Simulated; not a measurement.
# Simulated STM of Pt(100)-(2x1)-Li, hollow site, part 2 of 4

Aim: Tersoff-Hamann images and vacuum spectra of Pt(100)-(2x1)-Li, hollow site.

Plane-wave DFT, PBE-D3(BJ), built-in PAW (the session's first sound run).

So far, work function, upper face (eV): step 2 (relaxing the slab) 2.79.

## Step 3: Images and spectra

This step: plane-wave DFT, PBE-D3(BJ), built-in PAW; Tersoff-Hamann images.

In the Tersoff-Hamann model the current follows the density of the states between the Fermi level and the bias, at the tip's place. That density is a faint tail, so the mesh is dense, empty bands are added and converged tightly, and narrow windows give the spectrum.

The input, input.yaml:

```yaml
crystal:
  lattice:
    - [5.5437171645, 0.0, 0.0]
    - [0.0, 2.7718585823, 0.0]
    - [0.0, 0.0, 24.725747545]
  atoms:
    - { symbol: Pt, position: [0.25, 0.5, 0.3437712039] }
    - { symbol: Pt, position: [0.75, 0.5, 0.3437712039] }
    - { symbol: Pt, position: [0.0, 0.0, 0.4230407991] }
    - { symbol: Pt, position: [0.5, 0.0, 0.4230407991] }
    - { symbol: Pt, position: [0.25, 0.5, 0.5037380581] }
    - { symbol: Pt, position: [0.75, 0.5, 0.5024485716] }
    - { symbol: Pt, position: [-0.0051540369, 0.0, 0.5833579489] }
    - { symbol: Pt, position: [0.5051540369, 0.0, 0.5833579489] }
    - { symbol: Li, position: [0.25, 0.5, 0.6486464289] }
kpoints:
  mp_grid: { grid: [12, 22, 1] }
hamiltonian:
  xc: pbe
  dispersion: d3bj
scf:
  occupations: { method: fermi_dirac, width: 0.05 }
  convergence: { dr2_threshold: 1.0e-09 }
  n_extra_bands: 20
efield:
  axis: 3
  dipole_correction: true
  ramp_position: 0.97
  ramp_width: 0.06
output:
  band_densities:
    - { e_range: [-0.3, 0] }
    - { e_range: [-1.0, 0] }
    - { e_range: [-2.0, 0] }
    - { e_range: [0, 0.3] }
    - { e_range: [0, 1.0] }
    - { e_range: [0, 2.0] }
    - { e_range: [-2.0, -1.8] }
    - { e_range: [-1.8, -1.6] }
    - { e_range: [-1.6, -1.4] }
    - { e_range: [-1.4, -1.2] }
    - { e_range: [-1.2, -1.0] }
    - { e_range: [-1.0, -0.8] }
    - { e_range: [-0.8, -0.6] }
    - { e_range: [-0.6, -0.4] }
    - { e_range: [-0.4, -0.2] }
    - { e_range: [-0.2, 0.0] }
    - { e_range: [0.0, 0.2] }
    - { e_range: [0.2, 0.4] }
    - { e_range: [0.4, 0.6] }
    - { e_range: [0.6, 0.8] }
    - { e_range: [0.8, 1.0] }
    - { e_range: [1.0, 1.2] }
    - { e_range: [1.2, 1.4] }
    - { e_range: [1.4, 1.6] }
    - { e_range: [1.6, 1.8] }
    - { e_range: [1.8, 2.0] }
  band_residual_tolerance: 0.0001
  dos: { projected: true, e_range: [-5, 4] }
  write_potential: true
  write_density: true
  volumetric_format: npy
```

Started as:

```bash
$ dft run input.yaml --threads 4 --pin off --max-ram 6144MiB --backend cpu --events-out ev --progress --plain --runs-dir out
```

Numbers of over 12 decimals in the logs are rounded to 6 here.

What it wrote:

```text
[...]
Crystal: 9 atoms, lattice volume = 379.946 Å³
Basis set: ecut = 420 eV, 7477 PW (Γ)
Bands: 94, of which v1, the nominal top of the filled ones, is band 74 counted from 1 (73 counted from 0)
Symmetry: 4 space group operations
[...]
k-points: 84 of 264
[...]
SCF iter   1: F=—  HF=-100391.693426 eV  |F-HF|=—  |Δ(HF+E_count)|=         —  Δρ=9.70e-3  dr2=2.93e0  ethr=1.77e-3  p=0.245 e·Å  D=1.17e-1 V/Å  ΔV_dip=-2.88 eV  dr2_dipole=2.10e-1  V_vac-E_F(+/−)=2.31/5.19 eV  ⟨swp⟩=8.0  Hψ=33302  notcnv=0  defer=606
[...]
SCF iter  14: F=-100391.586445 eV  HF=-100391.586445 eV  |F-HF|=2.18e-10  |Δ(HF+E_count)|=   1.85e-9  Δρ=2.06e-7  dr2=3.44e-10  ethr=1.00e-12  p=0.240 e·Å  D=1.14e-1 V/Å  ΔV_dip=-2.83 eV  dr2_dipole=5.89e-12  V_vac-E_F(+/−)=2.84/5.66 eV  ⟨swp⟩=19.1  Hψ=33733  notcnv=0
SCF 1 converged in 14 iterations: F = -100391.586445 eV  dr2 = 3.44e-10
[...]
SCF converged after 14 iterations
Free energy (F): -100391.586445 eV
[...]
Internal energy: -100391.462068 eV  (E = F + TS)
E sigma→0 (E₀):  -100391.524257 eV
Entropy (-TS):   -0.124376 eV (-13.820 meV/atom)
Fermi energy:    4.697308 eV
Dipole field:    D = 0.114398 V/Å  (p = 0.240203 e·Å, saw-weighted, corrected)
Work function:   Φ+ = 2.8361 eV   Φ− = 5.6646 eV
[...]
--- Band table (eV; the first three rows and the last of 84) ---
  k-point 0: bands = [... 70 lower, 4.2646, 4.5414, 4.6205, 4.6294, 4.8204, 4.8918, 4.9193, 5.5563, ... 16 higher]
  k-point 1: bands = [... 70 lower, 4.3336, 4.4601, 4.5087, 4.5456, 4.7822, 4.7853, 4.9364, 5.8386, ... 16 higher]
  k-point 2: bands = [... 70 lower, 4.2395, 4.3683, 4.3987, 4.4619, 4.6895, 4.9863, 5.0723, 6.2621, ... 16 higher]
  k-point 83: bands = [... 70 lower, 4.8045, 4.8291, 4.8423, 7.1585, 7.1741, 7.3265, 7.3550, 7.8156, ... 16 higher]
--- Band densities, each state counted as filled ---
  window                                       electrons  max residual (eV)  cut levels
  e_range: [-0.3, 0]                            4.007576             4.5e-6           0
  e_range: [-1, 0]                             13.280303             4.5e-6           0
  e_range: [-2, 0]                             26.409091             4.5e-6           0
  e_range: [0, 0.3]                             4.113636             3.8e-5           0
  e_range: [0, 1]                               6.613636             4.8e-5           0
  e_range: [0, 2]                               9.500000             4.8e-5           0
  e_range: [-2, -1.8]                           2.333333             2.2e-6           0
  e_range: [-1.8, -1.6]                         2.636364             2.9e-6           0
  e_range: [-1.6, -1.4]                         2.795455             2.9e-6           0
  e_range: [-1.4, -1.2]                         2.727273             2.9e-6           0
  e_range: [-1.2, -1]                           2.636364             2.9e-6           0
  e_range: [-1, -0.8]                           2.742424             2.8e-6           0
  e_range: [-0.8, -0.6]                         3.053030             3.0e-6           0
  e_range: [-0.6, -0.4]                         2.250000             3.0e-6           0
  e_range: [-0.4, -0.2]                         2.446970             3.0e-6           0
  e_range: [-0.2, 0]                            2.787879             4.5e-6           0
  e_range: [0, 0.2]                             3.106061             2.8e-5           0
  e_range: [0.2, 0.4]                           1.310606             4.2e-5           0
  e_range: [0.4, 0.6]                           0.893939             3.8e-5           0
  e_range: [0.6, 0.8]                           0.750000             4.8e-5           0
  e_range: [0.8, 1]                             0.553030             3.3e-5           0
  e_range: [1, 1.2]                             0.575758             4.7e-5           0
  e_range: [1.2, 1.4]                           0.462121             2.9e-5           0
  e_range: [1.4, 1.6]                           0.666667             4.1e-5           0
  e_range: [1.6, 1.8]                           0.613636             4.3e-5           0
  e_range: [1.8, 2]                             0.568182             3.2e-5           0
```

Run time: 2.1 min. Hardware: 4 threads of Arm Neoverse V2, shared host; peak memory 3.1 GiB; 8.2 min of CPU time.

Numbers from this step:

| Property | Result |
| --- | --- |
| energy at zero smearing | -100391.5243 eV |
| work function, upper face | 2.836 eV |
| work function, lower face | 5.665 eV |
| dipole along the normal | 0.2402 e·Å |
| decay constant at -0.3 V | 0.8791 Å⁻¹ |
| decay constant at -1 V | 0.9207 Å⁻¹ |
| decay constant at -2 V | 0.9739 Å⁻¹ |
| decay constant at +0.3 V | 0.8517 Å⁻¹ |
| decay constant at +1 V | 0.7611 Å⁻¹ |
| step between the vacuum levels | -2.829 eV |

Tip height over the top atom over a1 and a2. Constant current at the density 8.292e-06 e/Å^3, sample bias +0.3 V.

Ten even steps from '0' (3.79 Å) to '9' (4.15 Å):
```
57899999875421000124
57899999875421000124
57899999875421000124
57899999875421000124
57899999875421000124
57899999875421000124
57899999875421000124
57899999875421000124
57899999875421000124
57899999875421000124
57899999875421000124
57899999875421000124
57899999875421000124
57899999875421000124
57899999875421000124
57899999875421000124
57899999875421000124
57899999875421000124
57899999875421000124
57899999875421000124
```
Columns: a1 from 0 to 0.95; rows upwards: a2 from 0 to 0.95.

Tip height over the top atom over a1 and a2. Constant current at the density 5.942e-04 e/Å^3, sample bias +1 V.

Values in Å, 12 rows by 16 columns, each cell a mean:
```
2.52 2.63 2.72 2.77 2.78 2.76 2.71 2.62 2.47 2.32 2.16 2.02 1.97 2.04 2.19 2.35
2.51 2.63 2.71 2.76 2.78 2.76 2.70 2.61 2.47 2.32 2.15 2.01 1.96 2.04 2.18 2.34
2.51 2.62 2.71 2.76 2.77 2.75 2.69 2.61 2.46 2.31 2.14 2.00 1.95 2.02 2.17 2.34
2.50 2.61 2.70 2.75 2.76 2.74 2.69 2.60 2.45 2.30 2.13 1.99 1.93 2.01 2.16 2.32
2.49 2.61 2.69 2.74 2.76 2.73 2.68 2.59 2.44 2.29 2.12 1.98 1.92 2.00 2.15 2.32
2.49 2.60 2.69 2.74 2.75 2.73 2.68 2.59 2.44 2.28 2.12 1.97 1.91 1.99 2.14 2.31
2.49 2.60 2.69 2.74 2.76 2.73 2.68 2.59 2.44 2.29 2.12 1.97 1.92 2.00 2.15 2.31
2.49 2.61 2.69 2.75 2.76 2.74 2.68 2.59 2.45 2.29 2.13 1.98 1.93 2.00 2.15 2.32
2.50 2.62 2.70 2.75 2.77 2.75 2.69 2.60 2.46 2.30 2.14 2.00 1.94 2.02 2.17 2.33
2.51 2.63 2.71 2.76 2.78 2.75 2.70 2.61 2.47 2.31 2.15 2.01 1.96 2.03 2.18 2.34
2.52 2.63 2.72 2.77 2.78 2.76 2.70 2.62 2.47 2.32 2.16 2.02 1.97 2.04 2.19 2.35
2.52 2.64 2.72 2.77 2.79 2.76 2.71 2.62 2.48 2.32 2.16 2.03 1.97 2.05 2.19 2.35
```
Columns: a1 from 0 to 0.95; rows upwards: a2 from 0 to 0.95.

Tip height over the top atom over a1 and a2. Constant current at the density 1.119e-04 e/Å^3, sample bias -0.3 V.

Ten even steps from '0' (2.07 Å) to '9' (2.74 Å):
```
67899999876532101235
67899999876532101235
67899999876532000235
67899999876431000134
67899999876431000134
67899999876431000134
67899999876431000134
67899999876431000134
67889998876431000134
67889998876431000134
67889998876431000134
67899999876431000134
67899999876431000134
67899999876431000134
67899999876431000134
67899999876431000134
67899999876532000235
67899999876532101235
67899999876532101235
67899999876532101235
```
Columns: a1 from 0 to 0.95; rows upwards: a2 from 0 to 0.95.

Tip height over the top atom over a1 and a2. Constant current at the density 8.750e-06 e/Å^3, sample bias -0.3 V.

Ten even steps from '_' (3.80 Å) to '@' (4.14 Å):
```
++##%%@@@@@@@@@@%%##++==::..______..::==
++##%%@@@@@@@@@@%%##++==::..______..::==
++##%%@@@@@@@@@@%%##++==::..______..::==
++##%%@@@@@@@@@@%%##++==::..______..::==
++##%%@@@@@@@@@@%%##++==::..______..::==
++##%%@@@@@@@@@@%%##++==::..______..::==
++##%%@@@@@@@@@@%%##++==::..______..::==
++##%%@@@@@@@@@@%%##++==::..______..::==
++##%%@@@@@@@@@@%%##++==::..______..::==
++##%%@@@@@@@@@@%%##++==::..______..::==
++##%%@@@@@@@@@@%%##++==::..______..::==
++##%%@@@@@@@@@@%%##++==::..______..::==
++##%%@@@@@@@@@@%%##++==::..______..::==
++##%%@@@@@@@@@@%%##++==::..______..::==
++##%%@@@@@@@@@@%%##++==::..______..::==
++##%%@@@@@@@@@@%%##++==::..______..::==
++##%%@@@@@@@@@@%%##++==::..______..::==
++##%%@@@@@@@@@@%%##++==::..______..::==
++##%%@@@@@@@@@@%%##++==::..______..::==
++##%%@@@@@@@@@@%%##++==::..______..::==
```
Columns: a1 from 0 to 0.95; rows upwards: a2 from 0 to 0.95.

Density over a1 and a2. Constant height 4 Å over the top atom, sample bias +1 V.

Ten even steps from '0' (4.70 × 1e-5 e/Å³) to '9' (8.61 × 1e-5 e/Å³):
```
46789998764310000013
46789998764310000013
46789998764310000013
46789998764310000013
46789998764310000013
46789998764310000013
46789998764310000013
46789998764310000013
46789998764310000013
46789998764310000013
46789998764310000013
46789998764310000013
46789998764310000013
46789998764310000013
46789998764310000013
46789998764310000013
46789998764310000013
46789998764310000013
46789998764310000013
46789998764310000013
```
Columns: a1 from 0 to 0.95; rows upwards: a2 from 0 to 0.95.

Local density of states 4 A over the top atom against energy, zero at the Fermi level; values in e/(Å³ eV):

| energy (eV) | mean over the cell | over Li (atom 9) | over Pt (atom 7) |
| --- | --- | --- | --- |
| -1.90 | 7.2e-6 | 8.6e-6 | 7.2e-6 |
| -1.70 | 3.5e-6 | 4.0e-6 | 3.6e-6 |
| -1.50 | 8.5e-6 | 1.0e-5 | 8.7e-6 |
| -1.30 | 8.5e-6 | 1.1e-5 | 8.6e-6 |
| -1.10 | 7.9e-6 | 9.5e-6 | 8.1e-6 |
| -0.90 | 6.0e-6 | 7.3e-6 | 6.3e-6 |
| -0.70 | 1.3e-5 | 1.7e-5 | 1.3e-5 |
| -0.50 | 1.1e-5 | 1.4e-5 | 1.1e-5 |
| -0.30 | 2.7e-5 | 3.3e-5 | 2.7e-5 |
| -0.10 | 2.6e-5 | 3.3e-5 | 2.6e-5 |
| 0.10 | 1.7e-5 | 2.2e-5 | 1.7e-5 |
| 0.30 | 3.9e-5 | 4.8e-5 | 3.9e-5 |
| 0.50 | 7.5e-5 | 9.5e-5 | 7.5e-5 |
| 0.70 | 1.2e-4 | 1.5e-4 | 1.2e-4 |
| 0.90 | 8.1e-5 | 1.1e-4 | 8.1e-5 |
| 1.10 | 2.8e-4 | 3.7e-4 | 2.8e-4 |
| 1.30 | 1.4e-4 | 1.8e-4 | 1.4e-4 |
| 1.50 | 9.9e-4 | 0.00131 | 9.8e-4 |
| 1.70 | 0.00116 | 0.00164 | 0.00115 |
| 1.90 | 0.00127 | 0.00168 | 0.00126 |

States from -2 to 0 eV. Table of planar mean of the window's density by height over the top atom:

| height over the top atom (Å) | planar mean of the window's density (e/Å³) |
| --- | --- |
| 1.50 | 0.00276 |
| 1.75 | 0.00175 |
| 2.00 | 0.00110 |
| 2.25 | 6.9e-4 |
| 2.50 | 4.3e-4 |
| 2.75 | 2.7e-4 |
| 3.00 | 1.6e-4 |
| 3.25 | 1.0e-4 |
| 3.50 | 6.3e-5 |
| 3.75 | 3.9e-5 |
| 4.00 | 2.4e-5 |
| 4.25 | 1.5e-5 |
| 4.50 | 8.9e-6 |
| 4.75 | 5.5e-6 |
| 5.00 | 3.4e-6 |
| 5.25 | 2.1e-6 |
| 5.50 | 1.3e-6 |
| 5.75 | 7.7e-7 |
| 6.00 | 4.7e-7 |
| 6.25 | 2.9e-7 |
| 6.50 | 1.8e-7 |
| 6.75 | 1.1e-7 |
| 7.00 | 6.7e-8 |

Projected DOS per atom over height of the atomic layer and energy from the Fermi level. Layers: Pt2 Pt2 Pt2 Pt2 Li from below.

Values in states/eV, 22 rows by 5 columns, each cell a mean:
```
0.12 0.16 0.17 0.17 0.11
0.15 0.18 0.18 0.22 0.16
0.18 0.21 0.20 0.28 0.22
0.18 0.21 0.18 0.23 0.30
0.22 0.26 0.25 0.25 0.41
0.22 0.25 0.25 0.25 0.40
0.25 0.24 0.27 0.24 0.28
0.39 0.27 0.28 0.33 0.21
0.55 0.48 0.48 0.46 0.14
1.74 1.85 1.71 1.21 0.11
1.62 1.57 1.45 1.25 0.13
2.41 1.50 1.31 1.91 0.11
2.08 1.17 1.24 1.79 0.12
1.96 1.03 1.49 2.20 0.17
2.05 1.22 1.30 1.81 0.15
2.36 1.07 1.24 2.25 0.07
1.35 0.71 0.72 2.01 0.11
2.06 2.18 2.03 2.12 0.05
1.29 1.52 1.65 1.59 0.04
1.25 1.59 1.54 1.39 0.02
1.19 1.34 1.30 1.35 0.01
0.96 1.18 1.11 1.04 0.01
```
Columns: height of the atomic layer (Å) from 8.5 to 16.0 (not evenly spaced); rows upwards: energy from the Fermi level (eV) from -4.97 to 3.92.

Band density in the ca plane at fractional y = 0.500, with atoms of Pt and Li within 0.2 Å of it.

Ten steps, logarithmic in the rise over the least value, from '0' (0.00 Å⁻³) to '9' (0.20 Å⁻³), each cell a mean:
```
23444311222124553212222211100000000000000000
45677631111257887411222111000000000000000000
57889862000379998521111110000000000000000000
57899963000379998620011100000000000000000000
57889862010379998521111110000000000000000000
45677631111257887411222111000000000000000000
23444311222124543212222211100000000000000000
23322211222113332112222211100000000000000000
34555421121146775311222211100000000000000000
46888751111269998521111111100000000000000000
57899963001379998630010121000000000000000000
57899963001379999630010121000000000000000000
46888751111269998521111111100000000000000000
34555421121146765311222211100000000000000000
23322211222113332112222211100000000000000000
```
Columns run along c (16.0 Å, from fractional 0.29 to 0.94 of the cell), rows up along a (5.5 Å). Atoms in or near the plane, at fractional coordinates: Pt at (0.34, 0.25), Pt at (0.34, 0.75), Pt at (0.50, 0.25), Pt at (0.50, 0.75), Li at (0.65, 0.25).

Band density in the ca plane at fractional y = 0.500, with atoms of Pt and Li within 0.2 Å of it.

Ten steps, logarithmic in the rise over the least value, from '0' (0.00 Å⁻³) to '9' (0.74 Å⁻³), each cell a mean:
```
34444311222123443212232211000000000000000000
46777641111246776322222211000000000000000000
57999963001368887521111110000000000000000000
68999973000379998631111100000000000000000000
57889963001368887521111110000000000000000000
46777641121246776322222211000000000000000000
34444311222123443212232211000000000000000000
23333211222112332112222221100000000000000000
35565421221135664212222221100000000000000000
57888852111257887421122111000000000000000000
58999973000378988631111121000000000000000000
58999973000378988631111121000000000000000000
46888752111257887421122111000000000000000000
34565421221135664212222221100000000000000000
23332211222112332112222221100000000000000000
```
Columns run along c (16.0 Å, from fractional 0.29 to 0.94 of the cell), rows up along a (5.5 Å). Atoms in or near the plane, at fractional coordinates: Pt at (0.34, 0.25), Pt at (0.34, 0.75), Pt at (0.50, 0.25), Pt at (0.50, 0.75), Li at (0.65, 0.25).

Band density in the ca plane at fractional y = 0.500, with atoms of Pt and Li within 0.2 Å of it.

Ten steps, logarithmic in the rise over the least value, from '0' (0.0 Å⁻³) to '9' (1.4 Å⁻³), each cell a mean:
```
34454321222123443223333321100000000000000000
46777642122246775322333221000000000000000000
57999963111478887532222211000000000000000000
58999974101479998631122111000000000000000000
57889863111468887532222211000000000000000000
45777642122246775322333221000000000000000000
34454311222123443223333321100000000000000000
23443211232112332123333322100000000000000000
35666431222235664222333321100000000000000000
46888852111357887422222221100000000000000000
58999974101478888631111121000000000000000000
58999974101478888631111121000000000000000000
46888752111357886422222221100000000000000000
35566431222235664222333321100000000000000000
23443211232112332123333322100000000000000000
```
Columns run along c (16.0 Å, from fractional 0.29 to 0.94 of the cell), rows up along a (5.5 Å). Atoms in or near the plane, at fractional coordinates: Pt at (0.34, 0.25), Pt at (0.34, 0.75), Pt at (0.50, 0.25), Pt at (0.50, 0.75), Li at (0.65, 0.25).

By hand: a state at energy E under a flat barrier decays with κ = 0.512 √(barrier in eV) Å⁻¹. For the window at +0.3 V the mean barrier is 2.84 − (+0.15) = 2.69 eV, so κ = 0.84 Å⁻¹ for states at the zone centre; the fit gives 0.85 Å⁻¹. The two agree.

Over the biases and setpoints the corrugation runs from 0.28 to 0.88 Å.

[end of part 2 of 4]

[Logs are printed without paths, hosts, clocks, repeated set-up lines and the standing remarks that a program may print on its own settings, such as how far it seeks lower states.]

[Hosts, paths, dates, database ids (printed as entryN), source tags and the programs' standing remarks are cut or masked in the printed files.]
